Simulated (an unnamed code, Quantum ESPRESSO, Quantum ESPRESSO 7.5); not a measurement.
**In2O2, 1 layer in a field-effect set-up**

Wanted: induced charge and band edges of In2O2, 1 layer beside a charged plate.

Calculated with Quantum ESPRESSO 7.5; plane-wave DFT, PBE, GBRV ultrasoft pseudopotentials (geometry by the unnamed code with PAW datasets; geometry under PBE).

## Step 1: Starting point

The cell holds 4 atoms: 2 O and 2 In. Cell: a = 3.292 Å, b = 3.292 Å, c = 26.674 Å, α = 90.0°, β = 90.0°, γ = 120.0°. It derives from In2O2. Vacuum lies along c.

## Step 2: Relaxation with the unnamed code

The geometry comes first, from a plane-wave PAW code, so that the later runs on this slab share one structure.

File input.yaml:

```yaml
crystal:
  lattice:
    - [3.2916, 0.0, 0.0]
    - [-1.6458, 2.8506092191, 0.0]
    - [0.0, 0.0, 26.6736373469]
  atoms:
    - { symbol: O, position: [0.3333333333, 0.6666666667, 0.4123922005] }
    - { symbol: In, position: [0.0, 0.0, 0.4467639159] }
    - { symbol: In, position: [0.0, 0.0, 0.5532360841] }
    - { symbol: O, position: [0.3333333333, 0.6666666667, 0.5876077995] }
kpoints:
  mp_grid: { grid: [12, 12, 1] }
hamiltonian:
  xc: pbe
scf:
  occupations: { method: fermi_dirac, width: 0.05 }
  convergence: { dr2_threshold: 1.0e-08 }
efield:
  axis: 3
  dipole_correction: true
  ramp_position: 0.97
  ramp_width: 0.04
relax:
  f_tol: 0.01
  cell: { fix: [c, alpha, beta] }
output:
  write_potential: true
  write_density: true
  volumetric_format: npy
```

Run with:

```bash
dft run input.yaml --threads 4 --pin off --max-ram 8192MiB --backend cpu --events-out ev --progress --plain --runs-dir out
```

Numbers of over 12 decimals in the logs are rounded to 6 here.

The log of the run:

```text
Warning: relax.cell: scf.convergence.dr2_threshold = 1e-8 eV is looser than the 4e-10 eV advised for a relaxation that steers and ends on the stress (1e-10 eV for each atom of the cell: 4). What an SCF threshold leaves in a stress goes as its square root, and in the free energy as the threshold itself, and one threshold admits the most on a small cell: [figures from the program's tests cut] Set scf.convergence.dr2_threshold to 4e-10 eV or tighter. The threshold is an SCF's pass mark: one that does not reach it within its budget of iterations ends unconverged, or closes short of it on a stop that the run arms, and scf.convergence.dr2_threshold's page says what that costs each kind of run
Engine: dft, x86_64-unknown-linux-gnu
Pseudopotentials: kind: paw
Pseudopotential: O, paw, valence charge 6, recommended cutoff 420 eV (normal), O.paw
Pseudopotential: In, paw, valence charge 13, recommended cutoff 420 eV (normal), In.paw
Functional definition: PBE
  parameter kappa = 0.804
  parameter beta = 0.066725
  exchange = pbe_x(kappa = kappa, mu = beta*pi^2/3)
  correlation = pbe_c(beta = beta)
Crystal: 4 atoms, lattice volume = 250.280 Å³
Basis set: ecut = 420 eV, 4997 PW (Γ), exchange–correlation on 48×48×360 points (8 copies of the dense FFT grid, shifted against one another)
Bands: 23, of which v1, the nominal top of the filled ones, is band 19 counted from 1 (18 counted from 0)
Symmetry: 6 space group operations
k-points: 19 of 144 (time reversal used)
Non-local potential: O, projectors of the file, l = 0: 2, l = 1: 2, l = 2: 1
Non-local potential: In, projectors of the file, l = 0: 2, l = 1: 2, l = 2: 2, l = 3: 2
PAW form: soft (Blöchl's): semilocal exchange-correlation on the pseudo side does not see the compensation charge
PAW one-centre angular grid: O, 110 points (default); XC on 64 Gauss nodes
PAW one-centre angular grid: In, 590 points (default); XC on 64 Gauss nodes
Initial density: superposition of atomic densities (neutral atoms: chi_scale 0, normalization atom), corrected by the library's trained network
Initial wavefunctions: pseudopotential atomic-orbital guess
Functional: x = pbe(κ = 0.804, μ = 0.219515), c = pbe(β = 0.066725)
SCF iter   1: F=—  HF=-12329.751576 eV  |F-HF|=—  |Δ(HF+E_count)|=         —  Δρ=4.49e-3  dr2=7.71e-2  ethr=1.77e-3  p=-0.000 e·Å  D=-7.67e-7 V/Å  ΔV_dip=0.00 eV  dr2_dipole=8.70e-10  V_vac-E_F(+/−)=6.73/6.73 eV  ⟨swp⟩=8.9  Hψ=2516  notcnv=0
efield: sawtooth ramp at fractional position 0.9700 (set: `efield.ramp_position`, or a place that a band, a saddle search or an elastic batch's reference lends), width 0.0400; the density the first Hamiltonian is built on has a dipole p = -0.000 e·Å; the dipole correction subtracts the counter field D = -7.67e-7 V/Å, which shifts the + side's vacuum level by +0.00 eV against the − side's; the planar-averaged density in the ramp window peaks in size at 1.1e-6 e/Å³
preconditioner: auto → none  [insulator: Δε(μ)=0.884 eV  Ē_g=14.926 eV  σ=0.050 eV  W_gap=1.00  n_scr=16 (ndim 8)  ℏωp=14.5 eV  f_vac=0.718  D(μ)=0.00/eV (n_scr^D=0)  ε∞_Penn≈1.9]
SCF iter   2: F=—  HF=-12329.766074 eV  |F-HF|=—  |Δ(HF+E_count)|=   1.45e-2  Δρ=6.20e-3  dr2=1.47e-1  ethr=2.03e-4  p=0.000 e·Å  D=1.70e-5 V/Å  ΔV_dip=-0.00 eV  dr2_dipole=1.66e-8  V_vac-E_F(+/−)=6.47/6.47 eV  ⟨swp⟩=3.0  Hψ=1110  notcnv=0
SCF iter   3: F=—  HF=-12329.739293 eV  |F-HF|=—  |Δ(HF+E_count)|=   2.68e-2  Δρ=1.71e-3  dr2=8.21e-3  ethr=2.03e-4  p=-0.000 e·Å  D=-3.07e-6 V/Å  ΔV_dip=0.00 eV  dr2_dipole=3.50e-9  V_vac-E_F(+/−)=6.60/6.60 eV  ⟨swp⟩=2.9  Hψ=667  notcnv=0
SCF iter   4: F=—  HF=-12329.738224 eV  |F-HF|=—  |Δ(HF+E_count)|=   1.07e-3  Δρ=1.97e-4  dr2=6.06e-5  ethr=2.16e-5  p=0.000 e·Å  D=1.49e-4 V/Å  ΔV_dip=-0.00 eV  dr2_dipole=1.91e-6  V_vac-E_F(+/−)=6.65/6.65 eV  ⟨swp⟩=2.9  Hψ=924  notcnv=0
SCF iter   5: F=—  HF=-12329.738311 eV  |F-HF|=—  |Δ(HF+E_count)|=   8.73e-5  Δρ=1.55e-4  dr2=1.99e-4  ethr=1.59e-7  p=-0.001 e·Å  D=-6.55e-4 V/Å  ΔV_dip=0.02 eV  dr2_dipole=3.87e-5  V_vac-E_F(+/−)=6.66/6.64 eV  ⟨swp⟩=2.4  Hψ=852  notcnv=0
SCF iter   6: F=—  HF=-12329.738299 eV  |F-HF|=—  |Δ(HF+E_count)|=   1.25e-5  Δρ=8.16e-5  dr2=4.75e-5  ethr=1.59e-7  p=0.000 e·Å  D=3.20e-4 V/Å  ΔV_dip=-0.01 eV  dr2_dipole=8.78e-6  V_vac-E_F(+/−)=6.65/6.66 eV  ⟨swp⟩=2.4  Hψ=609  notcnv=0
SCF iter   7: F=—  HF=-12329.738300 eV  |F-HF|=—  |Δ(HF+E_count)|=   1.50e-6  Δρ=3.03e-5  dr2=2.98e-6  ethr=1.25e-7  p=0.000 e·Å  D=6.86e-5 V/Å  ΔV_dip=-0.00 eV  dr2_dipole=4.30e-7  V_vac-E_F(+/−)=6.66/6.66 eV  ⟨swp⟩=1.1  Hψ=438  notcnv=0
SCF iter   8: F=—  HF=-12329.738249 eV  |F-HF|=—  |Δ(HF+E_count)|=   5.15e-5  Δρ=5.66e-6  dr2=9.69e-8  ethr=7.84e-9  p=0.000 e·Å  D=2.61e-6 V/Å  ΔV_dip=-0.00 eV  dr2_dipole=7.28e-10  V_vac-E_F(+/−)=6.66/6.66 eV  ⟨swp⟩=2.1  Hψ=574  notcnv=0
SCF iter   9: F=—  HF=-12329.738249 eV  |F-HF|=—  |Δ(HF+E_count)|=   4.02e-8  Δρ=2.90e-6  dr2=1.76e-8  ethr=2.55e-10  p=-0.000 e·Å  D=-2.37e-6 V/Å  ΔV_dip=0.00 eV  dr2_dipole=5.03e-10  V_vac-E_F(+/−)=6.66/6.66 eV  ⟨swp⟩=2.6  Hψ=840  notcnv=0
SCF iter  10: F=-12329.738249 eV  HF=-12329.738249 eV  |F-HF|=3.73e-10  |Δ(HF+E_count)|=   4.45e-9  Δρ=7.19e-7  dr2=1.15e-9  ethr=2.63e-11  p=0.000 e·Å  D=3.94e-6 V/Å  ΔV_dip=-0.00 eV  dr2_dipole=7.93e-11  V_vac-E_F(+/−)=6.66/6.66 eV  ⟨swp⟩=9.1  Hψ=3073  notcnv=0
SCF 1 converged in 10 iterations: F = -12329.738249 eV  dr2 = 1.15e-9
  greatest PAW one-centre occupation: 0.984 electrons in one spin orbital (limit 2), on the In atom at site 1 (counted from 0), in its partial waves of l = 2
relax step   1: F+E_penalty+E_count = -12329.73824896 eV  Δ(F+E_penalty+E_count) = +0.000e0 eV  max|allowed force component| = 2.304e-1 eV/Å  Δτ_max = 0.0000 Å  P = +1.622 GPa  Ω = 250.280 Å³  fix = [c, alpha, beta]  reactions: c -0.204 GPa  (10 SCF iters, accepted)
Crystal: 4 atoms, lattice volume = 275.265 Å³
Basis set: ecut = 420 eV, 5297 PW (Γ), exchange–correlation on 48×48×360 points (8 copies of the dense FFT grid, shifted against one another)
Initial density: handed on by an earlier stage of this run
Initial wavefunctions: those handed on with the density
iter 1 solved again at ethr=5.50e-4 eV; its pass at ethr=3.10e-3 eV (dr2=2.09e-1 eV) is discarded
SCF iter   1: F=—  HF=-12329.973560 eV  |F-HF|=—  |Δ(HF+E_count)|=         —  Δρ=6.83e-3  dr2=2.08e-1  ethr=5.50e-4  p=0.000 e·Å  D=1.77e-6 V/Å  ΔV_dip=-0.00 eV  dr2_dipole=5.04e-11  V_vac-E_F(+/−)=6.51/6.51 eV  ⟨swp⟩=1.0  Hψ=3131  notcnv=0
[...]
iter 1 solved again at ethr=9.82e-8 eV; its pass at ethr=3.10e-3 eV (dr2=3.73e-5 eV) is discarded
SCF iter   1: F=—  HF=-12329.946686 eV  |F-HF|=—  |Δ(HF+E_count)|=         —  Δρ=2.53e-5  dr2=1.51e-7  ethr=9.82e-8  p=-0.000 e·Å  D=-6.46e-7 V/Å  ΔV_dip=0.00 eV  dr2_dipole=5.16e-11  V_vac-E_F(+/−)=6.19/6.19 eV  ⟨swp⟩=4.0  Hψ=3917  notcnv=0
efield: sawtooth ramp at fractional position 0.9700 (set: `efield.ramp_position`, or a place that a band, a saddle search or an elastic batch's reference lends), width 0.0400; the density the first Hamiltonian is built on has a dipole p = -0.000 e·Å; the dipole correction subtracts the counter field D = -6.46e-7 V/Å, which shifts the + side's vacuum level by +0.00 eV against the − side's; the planar-averaged density in the ramp window peaks in size at 2.6e-6 e/Å³
preconditioner: auto → none  [insulator: Δε(μ)=0.361 eV  Ē_g=14.638 eV  σ=0.050 eV  W_gap=0.91  n_scr=16 (ndim 8)  ℏωp=13.8 eV  f_vac=0.724  D(μ)=0.04/eV (n_scr^D=0)  ε∞_Penn≈1.9]
SCF iter   2: F=—  HF=-12329.946778 eV  |F-HF|=—  |Δ(HF+E_count)|=   9.19e-5  Δρ=1.30e-5  dr2=1.36e-7  ethr=3.98e-10  p=-0.000 e·Å  D=-4.77e-6 V/Å  ΔV_dip=0.00 eV  dr2_dipole=1.33e-9  V_vac-E_F(+/−)=6.19/6.19 eV  ⟨swp⟩=3.0  Hψ=906  notcnv=0
SCF iter   3: F=—  HF=-12329.946828 eV  |F-HF|=—  |Δ(HF+E_count)|=   5.00e-5  Δρ=9.10e-6  dr2=1.74e-7  ethr=3.58e-10  p=0.000 e·Å  D=1.24e-5 V/Å  ΔV_dip=-0.00 eV  dr2_dipole=1.88e-8  V_vac-E_F(+/−)=6.19/6.19 eV  ⟨swp⟩=3.2  Hψ=898  notcnv=0
SCF iter   4: F=—  HF=-12329.946862 eV  |F-HF|=—  |Δ(HF+E_count)|=   3.40e-5  Δρ=6.82e-6  dr2=3.91e-7  ethr=3.58e-10  p=-0.000 e·Å  D=-2.82e-5 V/Å  ΔV_dip=0.00 eV  dr2_dipole=7.27e-8  V_vac-E_F(+/−)=6.19/6.19 eV  ⟨swp⟩=3.1  Hψ=863  notcnv=0  recentre
SCF iter   5: F=—  HF=-12329.946862 eV  |F-HF|=—  |Δ(HF+E_count)|=   7.07e-8  Δρ=3.23e-6  dr2=2.04e-8  ethr=3.58e-10  p=0.000 e·Å  D=3.89e-6 V/Å  ΔV_dip=-0.00 eV  dr2_dipole=2.69e-9  V_vac-E_F(+/−)=6.19/6.19 eV  ⟨swp⟩=2.0  Hψ=475  notcnv=0
iter 6 met the thresholds in force, and the SCF goes on: an eigenvalue changes by 3.56 meV, over its tolerance of 3.16 meV (output.eigenvalues, Limitations)
SCF iter   6: F=-12329.946874 eV  HF=-12329.946873 eV  |F-HF|=1.60e-6  |Δ(HF+E_count)|=   1.08e-5  Δρ=7.29e-7  dr2=7.10e-10  ethr=2.63e-11  p=-0.000 e·Å  D=-4.89e-7 V/Å  ΔV_dip=0.00 eV  dr2_dipole=7.61e-11  V_vac-E_F(+/−)=6.19/6.19 eV  ⟨swp⟩=9.6  Hψ=3282  notcnv=0
iter 7 met the thresholds in force, and the SCF goes on: an eigenvalue changes by 3.93 meV, over its tolerance of 3.16 meV (output.eigenvalues, Limitations)
SCF iter   7: F=-12329.946874 eV  HF=-12329.946874 eV  |F-HF|=9.68e-8  |Δ(HF+E_count)|=   1.50e-6  Δρ=1.29e-7  dr2=2.71e-11  ethr=1.87e-12  p=-0.000 e·Å  D=-1.19e-6 V/Å  ΔV_dip=0.00 eV  dr2_dipole=2.68e-13  V_vac-E_F(+/−)=6.19/6.19 eV  ⟨swp⟩=7.1  Hψ=2744  notcnv=0
Mixer restart at iter 7: flushing history
SCF iter   8: F=-12329.946874 eV  HF=-12329.946874 eV  |F-HF|=8.00e-11  |Δ(HF+E_count)|=   9.69e-8  Δρ=1.69e-7  dr2=9.45e-11  ethr=1.00e-12  p=-0.000 e·Å  D=-1.78e-6 V/Å  ΔV_dip=0.00 eV  dr2_dipole=2.24e-12  V_vac-E_F(+/−)=6.19/6.19 eV  ⟨swp⟩=6.5  Hψ=2680  notcnv=0
SCF 7 converged in 8 iterations: F = -12329.946874 eV  dr2 = 9.45e-11
relax step   7: F+E_penalty+E_count = -12329.94687433 eV  Δ(F+E_penalty+E_count) = -8.765e-4 eV  max|allowed force component| = 4.474e-3 eV/Å  Δτ_max = 0.0000 Å  P = +0.011 GPa  Ω = 274.678 Å³  fix = [c, alpha, beta]  reactions: c -0.005 GPa  stress off target by 1.86e-2 GPa on what of the cell is left free  SCF on the basis re-selected at this cell (its energy is not comparable with the rows above)  (8 SCF iters)
basis re-selected at this cell: Δ(F+E_penalty+E_count) = -8.765e-4 eV, ΔP = +0.001 GPa vs the last step (what re-selecting the basis moved, of the pressure what is left beyond the Pulay correction that the steps carried, after the strain that the cell walked since its last selection, with what the two solves' SCF thresholds leave and, on support functions, any second-order correction that the steps lacked; it is no m [...]
WARN: The output density's exchange-correlation potential varies sharply where the density is thin. Do not read a vacuum level from v_tot or v_xc, or from such a field of the output density. On a cell that repeats whose density bears no net charge and no dipole along the vacuum's axis use v_es (v_loc + v_h of the components); under efield.dipole_correction with no amplitude use v_es + v_field, which holds any externa [...]
SCF converged after 8 iterations
an eigenvalue changed by more than its tolerance at an iteration that met the thresholds in force, so the SCF went on 2 times, its first undamped step at iteration 7: the last check found none over its tolerance
Free energy (F): -12329.946874 eV
Harris-Foulkes:  -12329.946874 eV  (|F-HF|=8.00e-11)
Internal energy: -12329.946291 eV  (E = F + TS)
E sigma→0 (E₀):  -12329.946583 eV
Entropy (-TS):   -0.000583 eV (-0.146 meV/atom)
Fermi energy:    -2.624100 eV
Dipole field:    D = -0.000000 V/Å  (p = -0.000000 e·Å, saw-weighted, corrected)
Work function:   Φ+ = 6.1932 eV   Φ− = 6.1932 eV
Levels:          The Fermi level and band energies are counted from a zero that moves with the ramp; work functions are not
--- Per-component energies (eV) ---
  E_band       = -483.625132
  E_kinetic    = 833.866910
  E_local      = -36483.581848  (includes V_loc(G=0)·N_el)
  E_nonlocal   = 833.801621
  E_hartree    = 17699.991353
  E_xc         = -575.558994
  E_vxc        = -383.654829  (∫ρ·V_xc dr)
  E_paw        = -8629.822307  (= ΣΔE_a)
  E_vpaw       = -684.044314  (= ΣTr[D̂ρ^β])
  E_aug_tail   = 0.004805  (compensation charges beyond the density's cutoff)
  E_efield     = 0.000000  (sawtooth field / dipole correction)
  E_vefield    = 0.000001  (∫n·V_field dr)
  E_ewald      = 13991.352167
  E_smearing   = -0.000583  (= −TS)
  E_closure    = -0.000000  (closes the sum)
  Σ components = -12329.946874   (vs F -12329.946874, Δ=0.00e0)
--- Forces (eV/Å), atoms counted from 1 ---
  atom   1  O      0.00000000    -0.00000000    -0.00106353
  atom   2  In     0.00000000    -0.00000000     0.00447284
  atom   3  In    -0.00000000    -0.00000000    -0.00445319
  atom   4  O      0.00000000    -0.00000000     0.00104116
  max |Σ_I F_I| component: 2.72e-6 eV/Å
--- Stress (GPa, compression-positive) ---
        0.018623       0.000000       0.000000
       -0.000000       0.018623      -0.000000
        0.000000      -0.000000      -0.004910
  P = ⅓ Tr σ = 0.0108 GPa (0.108 kbar)
--- Band table (eV; the first three rows and the last of 19) ---
  k-point 0: bands = [... 15 lower, -4.5956, -4.5638, -4.5638, -3.6119, -2.5002, 0.4106, 3.1284, 3.3589]
  k-point 1: bands = [... 15 lower, -4.8023, -4.6568, -4.6204, -3.4981, -2.1620, 0.6280, 3.2183, 3.4764]
  k-point 2: bands = [... 15 lower, -5.0688, -4.8227, -4.7734, -3.3245, -1.4508, 1.1550, 3.4768, 3.8236]
  k-point 18: bands = [... 15 lower, -6.5602, -4.9799, -4.7102, -2.8612, 0.4637, 1.6183, 2.1277, 3.6445]
--- Relaxed structure (5 steps of the walk, 4 accepted, 2 SCFs on fresh bases) ---
  F+E_penalty+E_count = -12329.94687433 eV   max|allowed force component| = 4.474e-3 eV/Å   (the final SCF, on the basis selected at the relaxed cell)
  cell:  # Å, volume = 274.6784 Å³
    - [3.448306, -1.1598598122042266e-17, 0]
    - [-1.724153, 2.986321, 0]
    - [0, 0, 26.6736373469]
  atoms:
    - { symbol: O, position: [0.333333, 0.666667, 0.416858] }
    - { symbol: In, position: [-5.196419817996348e-19, -3.700743415524893e-17, 0.446417] }
    - { symbol: In, position: [5.195956426563302e-19, -3.7007434155248937e-17, 0.553583] }
    - { symbol: O, position: [0.333333, 0.666667, 0.583142] }
```

Elapsed: 17 s, on 4 threads of AMD EPYC 9R14 (Zen 4), shared host; peak memory 0.63 GiB; 63 s of CPU time.

Relaxation path:

```
step  energy less that of the first step (eV)  largest force component (eV/Å)  pressure (GPa)  volume (Å³)
   1                                   0.0000                          0.2304            1.62       250.28
   2                                  -0.1766                          0.1904           -0.08       275.26
   3                                  -0.1740                          0.2540            0.09       273.86
   4                                  -0.1815                          0.0065           -0.04       273.45
  5*                                  -0.2080                          0.0083            0.09       273.45
   6                                  -0.2077                          0.0044            0.01       274.68
  7*                                  -0.2086                          0.0045            0.01       274.68
```

Relaxation steps marked * repeat the geometry before them on a plane-wave basis chosen anew for their cell, so energy and pressure can jump there. Relaxation step 3 was tried and not accepted.

Forces are held to the 6 operations that the run works with; a distortion that breaks them can't arise in this run.

```
cell as run  before  after  change
      a (Å)   3.292  3.448  +4.8 %
      b (Å)   3.292  3.448  +4.8 %
```

The atoms that moved most (Å, along periodic axes as changes of fractional coordinates times the final cell, across vacuum about the mean position):

```
atom     dx     dy      dz  length
  O1  0.000  0.000   0.119   0.119
  O4  0.000  0.000  -0.119   0.119
 In2  0.000  0.000  -0.009   0.009
 In3  0.000  0.000   0.009   0.009
```

The relaxed structure:

```xyz
4
Lattice="3.4483 0.0000 0.0000 -1.7242 2.9863 0.0000 0.0000 0.0000 26.6736" Properties=species:S:1:pos:R:3
O     0.0000    1.9909   11.1191
In    0.0000    0.0000   11.9076
In    0.0000    0.0000   14.7661
O     0.0000    1.9909   15.5545
```

Read from the output:

```
free energy                                                      : -12329.9469 eV
energy at zero smearing                                          : -12329.9466 eV
smearing term TS                                                 : 5.83e-4 eV
Fermi energy                                                     : -2.624 eV
gap by band count                                                : 0.3610 eV
symmetry operations                                              : 6
dipole along the normal                                          : -9.86e-8 e·Å
vacuum level at the upper face over a Fermi level inside the gap : 6.193 eV
vacuum level at the lower face over a Fermi level inside the gap : 6.193 eV
```

[end of part 1 of 8]

[Logs are printed without paths, hosts, clocks, repeated set-up lines and the standing remarks that a program may print on its own settings, such as how far it seeks lower states.]

[Hosts, paths, dates, database ids (printed as entryN), source tags and the programs' standing remarks are cut or masked in the printed files.]

[Maps of the electrostatic potential energy from the unnamed code leave out the sawtooth potential of an applied field or a dipole correction, so their vacuum need not be flat; planar profiles and work functions include it.]
